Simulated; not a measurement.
The system is CaH2S2 (built on the sites of a database entry of CaH2O2), space group P-3m1.

It takes space group P-3m1 (No. 164, trigonal). The conventional cell has a = 4.323 Å, b = 4.323 Å, c = 5.782 Å, α = 90.00°, β = 90.00°, γ = 120.00°. Ca has 6 S at 2.82 Å nearest. H has 1 S at 1.36 Å nearest. S has 1 H at 1.36 Å and 3 Ca at 2.82 Å nearest. Farther neighbours and most contacts between anions are not listed.

```yaml
crystal:
  lattice:
    - [4.32294, 0.00000, 0.00000]
    - [-2.16147, 3.74378, 0.00000]
    - [0.00000, 0.00000, 5.78171]
  atoms:
    - { symbol: Ca, position: [0.00000, 0.00000, 0.00000] }
    - { symbol: H, position: [0.33333, 0.66667, 0.53813] }
    - { symbol: H, position: [0.66667, 0.33333, 0.46187] }
    - { symbol: S, position: [0.33333, 0.66667, 0.77277] }
    - { symbol: S, position: [0.66667, 0.33333, 0.22723] }
```

Level of theory: DFT PBEsol, scalar-relativistic, plane waves, PseudoDojo norm-conserving pseudopotentials. Run with cutoff 979.61 eV, 6×6×4 k-mesh, fixed occupations. The starting cell was built on a prototype and not taken from a measurement, so the phase need not exist.

Transverse modes.

Question: Give the infrared spectrum at this level of theory.

5 atoms give 12 optical modes at Γ; symmetry groups them and decides which can show, and 4 distinct lines are stronger than 1 % of the strongest. The crystal has an inversion centre, so only odd (u) modes absorb infrared light. The strongest infrared line lies at 250 cm⁻¹ (Eu), followed by 2565 (A2u) and 226 (A2u).

Transverse modes. Lines of the infrared spectrum (strongest = 100):

```csv
position (cm⁻¹),label,relative intensity
154,Eg,0.0
203,A1g,0.0
206,Eu,18
226,A2u,26
250,Eu,100
466,Eg,0.0
2559,A1g,0.0
2565,A2u,37
```

The run (DFPT phonons and Raman tensors, PBEsol, CaH2S2, 5 atoms, k-mesh 6×6×4, cutoff 979.6 eV) took 2.9 min on 8 threads of Arm Neoverse V2, shared host.

[Logs are printed without paths, hosts, clocks, repeated set-up lines and the standing remarks that a program may print on its own settings, such as how far it seeks lower states.]

[Hosts, paths, dates, database ids (printed as entryN), source tags and the programs' standing remarks are cut or masked in the printed files.]
